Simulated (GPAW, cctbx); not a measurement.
# ZnCu: what bonding does to one electron reflection, worked out

ZnCu, Pm-3m (no. 221), a = 2.9711 Å, b = 2.9711 Å, c = 2.9711 Å, α = 90.00°, β = 90.00°, γ = 90.00°.

```
atom  mult.    x    y    z
 Zn1      1    0    0    0
 Cu1      1  1/2  1/2  1/2
```

The structure was built from the caesium chloride structure type, with a starting volume within about 10 % of a database entry's, and then relaxed; it need not be the stable form.

A DFT run (GPAW, PBE, 450 eV, 8×8×8 k-points, Fermi–Dirac width 0.1 eV) gives the static X-ray structure factor of 011 as 44.487 e for the conventional cell; superposed free atoms give 44.766 e. **Problem.** Find the Fourier component V of the crystal potential and the two-beam extinction distance at 300 kV in both cases.

## 1. Geometry

The cell volume is Ω = 26.23 Å³ and d(011) = 2.1009 Å, so g = 1/d = 0.4760 Å⁻¹.

## 2. The nuclei

Electrons feel nuclei as well as electrons, so the nuclear charges are summed with the same phases.

Phase sums Σ exp(2πi h·x), turned so that the total is real and positive: Zn +1.000, Cu +1.000. Then F_Z = 30 × (+1.000) + 29 × (+1.000) = 59.00 e. The electron term has the same sign for this reflection.

## 3. Mott–Bethe

Poisson's equation, term by term, gives V = (e/4πε₀)(F_Z − F)/(πΩg²), with e/4πε₀ = 14.3996 V Å.

The prefactor is 14.3996 × 2.1009²/(π × 26.23) = 0.77137 V per electron. Free atoms: (59.00 − 44.766) × 0.77137 = 10.980 V. Crystal: (59.00 − 44.487) × 0.77137 = 11.195 V. F changes by -0.62 % and V by +2.0 %: the same 0.28 e is measured against F_Z − F = 14.2 e in place of F = 44.8 e.

## 4. Extinction distance

In the two-beam case ξ = 1/(λU) with U = 2γm₀eV/h², that is ξ = 150.41 V Å²/(γλV).

At 300 kV, λ = 0.01969 Å and γ = 1.5871. Free atoms: ξ = 438 Å. Crystal: ξ = 430 Å. The thickness fringes go as sin²(πt/ξ), so the two patterns slip by a quarter of a period when t|1/ξ₁ − 1/ξ₀| = 1/4, at t ≈ 559 nm. Thermal motion, absorption and many-beam coupling, left out here, change a real pattern.

## 5. Answer

V(011) is 11.19 V against 10.98 V, and ξ is 430 against 438 Å. Limits: static atoms, two beams.

What the underlying runs cost (ZnCu), on shared hosts:

| program | run | level | atoms | k-mesh | cutoff | hardware | wall time |
| --- | --- | --- | --- | --- | --- | --- | --- |
| GPAW | relaxation | PBE | 2 | 6×6×6 | 570 eV | 4 MPI ranks of Arm Neoverse V2 | 7.5 s |
| GPAW | SCF and density | PBE | 2 | 8×8×8 | 450 eV | 4 MPI ranks of Arm Neoverse V2 | 4.6 s |
| cctbx | structure factors | – | – | – | – | 1 thread of Arm Neoverse V2 | 0.23 s |

Each time is that of one step. Some steps read the files of earlier runs, which need not all be listed here.

[Outputs are excerpts: Python notices, other lines and further rows are left out; steps that failed or that the build refused (PBEsol, TPSS) are not shown.]

[Logs are printed without paths, hosts, clocks, repeated set-up lines and the standing remarks that a program may print on its own settings, such as how far it seeks lower states.]
